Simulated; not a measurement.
# Dielectric response of MgF2 (110) films, part 4 of 6

Aim: the electronic and static ε of rutile MgF2 (110) from films of several thicknesses in a field.

Plane-wave DFT, PBE, built-in PAW (the session's first sound run).

So far, equivalent conductor thickness p/(ε₀AE) (Å): step 6 (response with the atoms held, 12 atoms, units 2) 3.65; step 9 (ions relaxed) 5.82; step 14 (18 atoms, units 3) 5.29.

### Step 16. Single point on the relaxed film, 24 atoms, units 4

The next thickness, treated alike, so that differences show the interior and the faces cancel.

File input.yaml:

```yaml
crystal:
  lattice:
    - [3.052, 0.0, 0.0]
    - [0.0, 6.54073773, 0.0]
    - [0.0, 0.0, 30.388157253]
  atoms:
    - { symbol: F, position: [0.0, 0.5, 0.2899389905] }
    - { symbol: Mg, position: [0.0, 0.0, 0.3403531116] }
    - { symbol: Mg, position: [0.5, 0.5, 0.3275359768] }
    - { symbol: F, position: [0.5, 0.8117612014, 0.3317650494] }
    - { symbol: F, position: [0.5, 0.1882387986, 0.3317650494] }
    - { symbol: F, position: [0.0, 0.5, 0.3757821437] }
    - { symbol: F, position: [0.0, 0.0, 0.4043520886] }
    - { symbol: Mg, position: [0.0, 0.5, 0.4412131926] }
    - { symbol: Mg, position: [0.5, 0.0, 0.4486904309] }
    - { symbol: F, position: [0.5, 0.3019562212, 0.4442071177] }
    - { symbol: F, position: [0.5, 0.6980437788, 0.4442071177] }
    - { symbol: F, position: [0.0, 0.0, 0.4909557139] }
    - { symbol: F, position: [0.0, 0.5, 0.5090442864] }
    - { symbol: Mg, position: [0.0, 0.0, 0.5587868068] }
    - { symbol: Mg, position: [0.5, 0.5, 0.5513095687] }
    - { symbol: F, position: [0.5, 0.8019562214, 0.555792883] }
    - { symbol: F, position: [0.5, 0.1980437786, 0.555792883] }
    - { symbol: F, position: [0.0, 0.5, 0.5956479116] }
    - { symbol: F, position: [0.0, 0.0, 0.6242178567] }
    - { symbol: Mg, position: [0.0, 0.5, 0.6596468876] }
    - { symbol: Mg, position: [0.5, 0.0, 0.6724640226] }
    - { symbol: F, position: [0.5, 0.311761202, 0.6682349506] }
    - { symbol: F, position: [0.5, 0.688238798, 0.6682349506] }
    - { symbol: F, position: [0.0, 0.0, 0.7100610095] }
kpoints:
  mp_grid: { grid: [8, 4, 1] }
hamiltonian:
  xc: pbe
scf:
  occupations: { method: fixed }
  convergence: { dr2_threshold: 1.0e-09 }
efield:
  axis: 3
  dipole_correction: true
  ramp_position: 0.97
  ramp_width: 0.06
output:
  eigenvalues: true
  write_potential: true
  write_density: true
  volumetric_format: npy
```

Run with:

```bash
> dft run input.yaml --threads 4 --pin off --max-ram 16384MiB --backend cpu --events-out ev --progress --plain --runs-dir out
```

Numbers of over 12 decimals in the logs are rounded to 6 here.

Log:

```text
[...]
Crystal: 24 atoms, lattice volume = 606.618 Å³
Basis set: ecut = 420 eV, 11755 PW (Γ)
Bands: 120, of which v1, the nominal top of the filled ones, is band 96 counted from 1 (95 counted from 0)
Symmetry: 4 space group operations
k-points: 15 of 32
[...]
k-point 1: bands = [... 92 lower, -3.9618, -3.9556, -3.7334, -3.7330, 2.6601, 2.8780, 3.6264, 4.5084, ... 20 higher]
  k-point 2: bands = [... 92 lower, -3.9459, -3.9458, -3.7751, -3.7750, 3.2814, 3.2818, 4.0563, 4.0563, ... 20 higher]
  k-point 14: bands = [... 92 lower, -3.8223, -3.8222, -3.6578, -3.6577, 6.2945, 6.2952, 7.4499, 7.4500, ... 20 higher]
[key lines of the parts left out:]
SCF converged after 9 iterations
Free energy (F): -28362.925348 eV
Fermi energy:    -3.641481 eV
Dipole field:    D = -0.000001 V/Å  (p = -0.000004 e·Å, saw-weighted, corrected)
Work function:   Φ+ = 8.9742 eV   Φ− = 8.9742 eV
```

Elapsed: 46 s, on 4 threads of Arm Neoverse V1, shared host; peak memory 2.2 GiB.

The gap is 5.96 eV, with the valence edge 8.97 eV and the conduction edge 3.01 eV under the upper vacuum level.

### Step 17. Single point, 24 atoms, units 4, field 0.05 V/Å

input.yaml: that of step 16 with these lines changed.

```diff
@@ -36,3 +36,3 @@
   occupations: { method: fixed }
-  convergence: { dr2_threshold: 1.0e-09 }
+  convergence: { dr2_threshold: 1.0e-10 }
 efield:
@@ -42,4 +42,4 @@
   ramp_width: 0.06
+  amplitude: 0.05
 output:
-  eigenvalues: true
   write_potential: true
```

Log:

```text
[...]
Crystal: 24 atoms, lattice volume = 606.618 Å³
Basis set: ecut = 420 eV, 11755 PW (Γ)
Bands: 120, of which v1, the nominal top of the filled ones, is band 96 counted from 1 (95 counted from 0)
Symmetry: 4 space group operations
k-points: 15 of 32
[...]
k-point 0: bands = [... 92 lower, -3.8995, -3.8487, -3.8182, -3.5378, 2.2789, 2.6278, 3.3982, 4.3395, ... 20 higher]
  k-point 1: bands = [... 92 lower, -3.8987, -3.8888, -3.8068, -3.5776, 2.6086, 2.9195, 3.6263, 4.5048, ... 20 higher]
  k-point 2: bands = [... 92 lower, -3.9306, -3.8979, -3.7937, -3.6194, 3.1434, 3.4145, 4.0179, 4.0772, ... 20 higher]
  k-point 14: bands = [... 92 lower, -3.9772, -3.8162, -3.6671, -3.4994, 6.1381, 6.4510, 7.3251, 7.5626, ... 20 higher]
[key lines of the parts left out:]
SCF converged after 12 iterations
Free energy (F): -28362.926311 eV
Fermi energy:    -3.483262 eV
Dipole field:    D = 0.011490 V/Å  (p = 0.038519 e·Å, saw-weighted, corrected)
```

It took 50 s on 4 threads; peak memory 2.2 GiB; 3.3 min of CPU time.

The dipole is 0.0385 e·Å, and the gap on the mesh 5.762 eV.

### Step 18. Single point, 24 atoms, units 4, field -0.05 V/Å

input.yaml: that of step 17 with these lines changed.

```diff
@@ -42,3 +42,3 @@
   ramp_width: 0.06
-  amplitude: 0.05
+  amplitude: -0.05
 output:
```

Log:

```text
[...]
Crystal: 24 atoms, lattice volume = 606.618 Å³
Basis set: ecut = 420 eV, 11755 PW (Γ)
Bands: 120, of which v1, the nominal top of the filled ones, is band 96 counted from 1 (95 counted from 0)
Symmetry: 4 space group operations
k-points: 15 of 32
[...]
k-point 0: bands = [... 92 lower, -3.8995, -3.8488, -3.8181, -3.5378, 2.2788, 2.6279, 3.3982, 4.3396, ... 20 higher]
  k-point 1: bands = [... 92 lower, -3.8986, -3.8888, -3.8067, -3.5775, 2.6084, 2.9197, 3.6263, 4.5048, ... 20 higher]
  k-point 2: bands = [... 92 lower, -3.9306, -3.8978, -3.7936, -3.6193, 3.1430, 3.4149, 4.0179, 4.0771, ... 20 higher]
  k-point 14: bands = [... 92 lower, -3.9772, -3.8163, -3.6671, -3.4993, 6.1373, 6.4518, 7.3250, 7.5627, ... 20 higher]
[key lines of the parts left out:]
SCF converged after 12 iterations
Free energy (F): -28362.926311 eV
Fermi energy:    -3.483215 eV
Dipole field:    D = -0.011492 V/Å  (p = -0.038526 e·Å, saw-weighted, corrected)
```

Run time: 50 s. Hardware: 4 threads; peak memory 2.2 GiB.

The dipole is -0.0385 e·Å, and the gap on the mesh 5.762 eV.

### Step 19. Response with the atoms held, 24 atoms, units 4

This step: plane-wave DFT, PBE, built-in PAW; response to a field along the normal, atoms held.

Local field over the applied field, running mean. From the potentials at -0.05 and 0.05 V/Å; running mean over 3.27 Å, taken twice. Table of local field over applied field by z:

```
z (Å)  local field over applied field
    4                           0.972
    5                           0.995
    6                           0.969
    7                           0.900
    8                           0.784
    9                           0.653
   10                           0.555
   11                           0.509
   12                           0.497
   13                           0.498
   14                           0.498
   15                           0.497
   16                           0.498
   17                           0.498
   18                           0.497
   19                           0.501
   20                           0.531
   21                           0.609
   22                           0.732
   23                           0.859
   24                           0.948
   25                           0.989
   26                           0.999
```

The induced dipole is that of a conductor 6.98 Å thick.

### Step 20. Field on, atoms free, 24 atoms, units 4, field 0.05 V/Å

This step: plane-wave DFT, PBE, built-in PAW.

The same pair of relaxations in the field for this thickness.

input.yaml: that of step 18 with these lines changed.

```diff
@@ -42,3 +42,6 @@
   ramp_width: 0.06
-  amplitude: -0.05
+  amplitude: 0.05
+relax:
+  f_tol: 0.0006
+  max_steps: 70
 output:
```

Log:

```text
[...]
Crystal: 24 atoms, lattice volume = 606.618 Å³
Basis set: ecut = 420 eV, 11755 PW (Γ), exchange–correlation on 48×90×432 points (8 copies of the dense FFT grid, shifted against one another)
Bands: 120, of which v1, the nominal top of the filled ones, is band 96 counted from 1 (95 counted from 0)
Symmetry: 4 space group operations
k-points: 15 of 32
[...]
- { symbol: Mg, position: [1.1072104808145678e-19, 0, 0.558854] }
    - { symbol: Mg, position: [0.500000, 0.5, 0.551397] }
[...]
- { symbol: F, position: [0, 0, 0.624192] }
    - { symbol: Mg, position: [1.5359237216057759e-19, 0.5, 0.659740] }
    - { symbol: Mg, position: [0.500000, 0, 0.672524] }
    - { symbol: F, position: [0.500000, 0.311731, 0.668185] }
    - { symbol: F, position: [0.500000, 0.688269, 0.668185] }
    - { symbol: F, position: [0, 0, 0.710031] }
[key lines of the parts left out:]
SCF converged after 5 iterations
Free energy (F): -28362.926974 eV
Fermi energy:    -3.591122 eV
Dipole field:    D = 0.018858 V/Å  (p = 0.063218 e·Å, saw-weighted, corrected)
```

Elapsed: 2.1 min, on 4 threads; peak memory 1.9 GiB; 8.4 min of CPU time.

Hardly anything moved in the relaxation; the energy changed by under 0.2 meV an atom.

The relaxation took 5 steps and lowered the energy by 6.2e-4 eV; the largest force on the free atoms ends at 2.6e-4 eV/Å.

The dipole is 0.0632 e·Å, and the gap on the mesh 5.904 eV.

### Step 21. Field on, atoms free, 24 atoms, units 4, field -0.05 V/Å

The opposite sign, again from the field-free geometry; the difference of the two cancels what relaxes without a field.

input.yaml: that of step 20 with these lines changed.

```diff
@@ -42,3 +42,3 @@
   ramp_width: 0.06
-  amplitude: 0.05
+  amplitude: -0.05
 relax:
```

Log:

```text
[...]
Crystal: 24 atoms, lattice volume = 606.618 Å³
Basis set: ecut = 420 eV, 11755 PW (Γ), exchange–correlation on 48×90×432 points (8 copies of the dense FFT grid, shifted against one another)
Bands: 120, of which v1, the nominal top of the filled ones, is band 96 counted from 1 (95 counted from 0)
Symmetry: 4 space group operations
k-points: 15 of 32
[...]
- { symbol: Mg, position: [-1.0087826147393192e-19, 0, 0.558726] }
    - { symbol: Mg, position: [0.500000, 0.5, 0.551232] }
[...]
- { symbol: F, position: [0, 0, 0.624251] }
    - { symbol: Mg, position: [-1.424922422923417e-19, 0.5, 0.659561] }
    - { symbol: Mg, position: [0.500000, 0, 0.672410] }
    - { symbol: F, position: [0.500000, 0.311795, 0.668295] }
    - { symbol: F, position: [0.500000, 0.688205, 0.668295] }
    - { symbol: F, position: [0, 0, 0.710098] }
[key lines of the parts left out:]
SCF converged after 5 iterations
Free energy (F): -28362.926974 eV
Fermi energy:    -3.591123 eV
Dipole field:    D = -0.018858 V/Å  (p = -0.063218 e·Å, saw-weighted, corrected)
```

Elapsed: 2.1 min, on 4 threads; peak memory 1.9 GiB.

No atom moved by 0.005 Å in the relaxation.

The relaxation took 5 steps and lowered the energy by 6.2e-4 eV; the largest force on the free atoms ends at 2.6e-4 eV/Å.

The dipole is -0.0632 e·Å, and the gap on the mesh 5.904 eV.

### Step 22. Response with the atoms relaxed, 24 atoms, units 4

This step: plane-wave DFT, PBE, built-in PAW; response to a field along the normal, atoms relaxed.

Numbers from this step:

* equivalent conductor thickness p/(ε₀AE): 11.46 Å
* inner field over outer field: 0.1666
* local ε in the middle: 6.001

Local field over the applied field, running mean. From the potentials at -0.05 and 0.05 V/Å; running mean over 3.27 Å, taken twice. Table of local field over applied field by z:

```
z (Å)  local field over applied field
  4.0                           0.977
  4.5                           0.998
  5.0                           0.993
  5.5                           0.980
  6.0                           0.966
  6.5                           0.934
  7.0                           0.879
  7.5                           0.785
  8.0                           0.662
  8.5                           0.551
  9.0                           0.441
  9.5                           0.327
 10.0                           0.240
 10.5                           0.184
 11.0                           0.176
 11.5                           0.174
 12.0                           0.159
 12.5                           0.160
 13.0                           0.170
 13.5                           0.169
 14.0                           0.167
 14.5                           0.165
 15.0                           0.168
 15.5                           0.167
 16.0                           0.165
 16.5                           0.168
 17.0                           0.170
 17.5                           0.168
 18.0                           0.158
 18.5                           0.162
 19.0                           0.176
 19.5                           0.174
 20.0                           0.193
 20.5                           0.258
 21.0                           0.350
 21.5                           0.467
 22.0                           0.575
 22.5                           0.689
 23.0                           0.809
 23.5                           0.894
 24.0                           0.943
 24.5                           0.969
 25.0                           0.983
 25.5                           0.995
 26.0                           0.999
```

The induced dipole is that of a conductor 11.46 Å thick.

### Step 23. Relaxing the film, 30 atoms, units 5

This step: plane-wave DFT, PBE, built-in PAW.

System of this step: MgF2 (110), 5 units. The cell holds 30 atoms: 20 F and 10 Mg. Its edges and angles: a = 3.052 Å, b = 6.541 Å, c = 33.659 Å, α = 90.0°, β = 90.0°, γ = 90.0°. It derives from MgF2 (rutile MgF2). Vacuum lies along c.

The next thickness, treated alike, so that differences show the interior and the faces cancel.

File input.yaml:

```yaml
crystal:
  lattice:
    - [3.052, 0.0, 0.0]
    - [0.0, 6.54073773, 0.0]
    - [0.0, 0.0, 33.658526116]
  atoms:
    - { symbol: F, position: [0.0, 0.5, 0.2673913875] }
    - { symbol: Mg, position: [0.0, 0.0, 0.3056736738] }
    - { symbol: Mg, position: [0.5, 0.5, 0.3056736738] }
    - { symbol: F, position: [0.5, 0.803, 0.3056736738] }
    - { symbol: F, position: [0.5, 0.197, 0.3056736738] }
    - { symbol: F, position: [0.0, 0.5, 0.34395596] }
    - { symbol: F, position: [0.0, 0.0, 0.3645545506] }
    - { symbol: Mg, position: [0.0, 0.5, 0.4028368369] }
    - { symbol: Mg, position: [0.5, 0.0, 0.4028368369] }
    - { symbol: F, position: [0.5, 0.303, 0.4028368369] }
    - { symbol: F, position: [0.5, 0.697, 0.4028368369] }
    - { symbol: F, position: [0.0, 0.0, 0.4411191232] }
    - { symbol: F, position: [0.0, 0.5, 0.4617177137] }
    - { symbol: Mg, position: [0.0, 0.0, 0.5] }
    - { symbol: Mg, position: [0.5, 0.5, 0.5] }
    - { symbol: F, position: [0.5, 0.803, 0.5] }
    - { symbol: F, position: [0.5, 0.197, 0.5] }
    - { symbol: F, position: [0.0, 0.5, 0.5382822863] }
    - { symbol: F, position: [0.0, 0.0, 0.5588808768] }
    - { symbol: Mg, position: [0.0, 0.5, 0.5971631631] }
    - { symbol: Mg, position: [0.5, 0.0, 0.5971631631] }
    - { symbol: F, position: [0.5, 0.303, 0.5971631631] }
    - { symbol: F, position: [0.5, 0.697, 0.5971631631] }
    - { symbol: F, position: [0.0, 0.0, 0.6354454494] }
    - { symbol: F, position: [0.0, 0.5, 0.65604404] }
    - { symbol: Mg, position: [0.0, 0.0, 0.6943263262] }
    - { symbol: Mg, position: [0.5, 0.5, 0.6943263262] }
    - { symbol: F, position: [0.5, 0.803, 0.6943263262] }
    - { symbol: F, position: [0.5, 0.197, 0.6943263262] }
    - { symbol: F, position: [0.0, 0.5, 0.7326086125] }
kpoints:
  mp_grid: { grid: [8, 4, 1] }
hamiltonian:
  xc: pbe
scf:
  occupations: { method: fixed }
  convergence: { dr2_threshold: 1.0e-09 }
efield:
  axis: 3
  dipole_correction: true
  ramp_position: 0.97
  ramp_width: 0.06
relax:
  f_tol: 0.003
  max_steps: 100
output:
  write_potential: true
  write_density: true
  volumetric_format: npy
```

Log:

```text
[...]
Crystal: 30 atoms, lattice volume = 671.903 Å³
Basis set: ecut = 420 eV, 13039 PW (Γ), exchange–correlation on 48×90×450 points (8 copies of the dense FFT grid, shifted against one another)
Bands: 150, of which v1, the nominal top of the filled ones, is band 120 counted from 1 (119 counted from 0)
Symmetry: 4 space group operations
k-points: 15 of 32
[...]
- { symbol: F, position: [-2.8995966843278096e-18, 0.5, 0.660780] }
    - { symbol: Mg, position: [-3.331563105837131e-19, 0, 0.694871] }
    - { symbol: Mg, position: [0.500000, 0.5, 0.704340] }
    - { symbol: F, position: [0.500000, 0.811829, 0.701969] }
    - { symbol: F, position: [0.500000, 0.188171, 0.701969] }
    - { symbol: F, position: [-3.5334474682310744e-18, 0.5, 0.738380] }
[key lines of the parts left out:]
SCF converged after 6 iterations
Free energy (F): -35453.977442 eV
Fermi energy:    -2.903738 eV
Dipole field:    D = -0.000000 V/Å  (p = -0.000000 e·Å, saw-weighted, corrected)
Work function:   Φ+ = 8.8912 eV   Φ− = 8.8912 eV
```

Elapsed: 4.8 min, on 4 threads; peak memory 2.5 GiB; 19 min of CPU time.

Step by step:

```
step  energy less that of the first step (eV)  largest force component (eV/Å)
   1                                   0.0000                          1.4015
   2                                  -0.3065                          1.2128
   3                                  -0.5710                          0.2585
   4                                  -0.5897                          0.0504
   5                                  -0.5908                          0.0184
   6                                  -0.5908                          0.0111
   7                                  -0.5909                          0.0010
```

Forces are held to the 4 operations that the run works with; a distortion that breaks them can't arise in this run.

The atoms that moved most (Å):

```
atom     dx      dy      dz  length
 Mg3  0.000   0.000  -0.337   0.337
Mg27  0.000   0.000   0.337   0.337
 F29  0.000  -0.058   0.257   0.264
 F28  0.000   0.058   0.257   0.264
  F5  0.000  -0.058  -0.257   0.264
  F4  0.000   0.058  -0.257   0.264
 F30  0.000   0.000   0.194   0.194
  F1  0.000   0.000  -0.194   0.194
```

Running mean over 3.27 Å of the planar mean; the ramp of the sawtooth is left out. The electron's electrostatic potential energy less the highest filled level by z:

z (Å), electron's electrostatic potential energy less the highest filled level (eV) and a bar from the least value:
```
        4       8.89 ##############################
        5       8.89 ##############################
        6       8.88 ##############################
        7       8.45 #############################
        8       6.40 ######################
        9       1.35 #######
       10      -0.46 ##
       11      -0.69 #
       12      -0.40 ##
       13      -0.86 
       14      -0.95 
       15      -0.57 #
       16      -0.87 
       17      -0.88 
       18      -0.76 #
       19      -0.76 #
       20      -0.94 
       21      -0.87 
       22      -0.25 ##
       23      -0.69 #
       24      -0.01 ###
       25       2.83 ############
       26       7.36 #########################
       27       8.76 ##############################
       28       8.89 ##############################
       29       8.89 ##############################
       30       8.89 ##############################
```

The relaxation took 7 steps and lowered the energy by 0.59 eV; the largest force on the free atoms ends at 0.0010 eV/Å.

The gap is 5.95 eV, with the valence edge 8.89 eV and the conduction edge 2.95 eV under the upper vacuum level.

### Step 24. Side by side

Times are for 4 threads of Arm Neoverse V1, shared host. The series side by side:

```
no.  units  gap by band count (eV)  ionisation energy, upper face (eV)  electron affinity, upper face (eV)     time  memory (GiB)
  1      2                   6.068                               9.185                               3.117     53 s          0.99
  2      3                   5.860                               8.801                               2.941     91 s           1.4
  3      4                   5.960                               8.974                               3.014  3.3 min           1.9
  4      5                   5.945                               8.891                               2.946  4.8 min           2.5
```

The valence density, planar mean (2) oscillates, so the rows of the table below give means over windows of 1.34 Å about each position, cut where the curve ends. Its maxima inside the range that stand out by 2 % of the span (Å: e/Å³): 8.8: 0.463, 10.1: 1.60, 11.5: 0.486, 12.4: 0.486, 13.7: 1.60, 15.1: 0.463. Its minima: 9.2: 0.259, 11.0: 0.369, 11.9: 0.289, 12.8: 0.369, 14.6: 0.259.

The runs together. The valence density, planar mean by z; means over each step:

```
z (Å)  2 (e/Å³)  3 (e/Å³)  4 (e/Å³)  5 (e/Å³)
 6.03    5.8e-5    4.5e-5    6.1e-5    6.2e-5
 7.37   0.00867   0.00586   0.00870   0.00896
 8.71     0.287     0.281     0.293     0.300
10.05      1.10      1.16      1.16      1.16
11.39     0.427     0.406     0.406     0.411
12.73     0.584     0.598     0.670     0.690
14.07     0.940     0.959     0.865     0.855
15.41     0.236     0.457     0.489     0.463
16.75   0.00297      1.11      1.15      1.16
18.09    2.2e-5     0.384     0.419     0.441
19.43         0    0.0216     0.607     0.679
20.77         0    1.4e-4     0.931     0.868
22.11         0         0     0.189     0.432
23.45         0         0   0.00232      1.12
```

(Part 4 of 6 ends here.)

[Logs are printed without paths, hosts, clocks, repeated set-up lines and the standing remarks that a program may print on its own settings, such as how far it seeks lower states.]

[Hosts, paths, dates, database ids (printed as entryN), source tags and the programs' standing remarks are cut or masked in the printed files.]

[Maps of the electrostatic potential energy from the program leave out the sawtooth potential of an applied field or a dipole correction, so their vacuum need not be flat; planar profiles and work functions include it.]
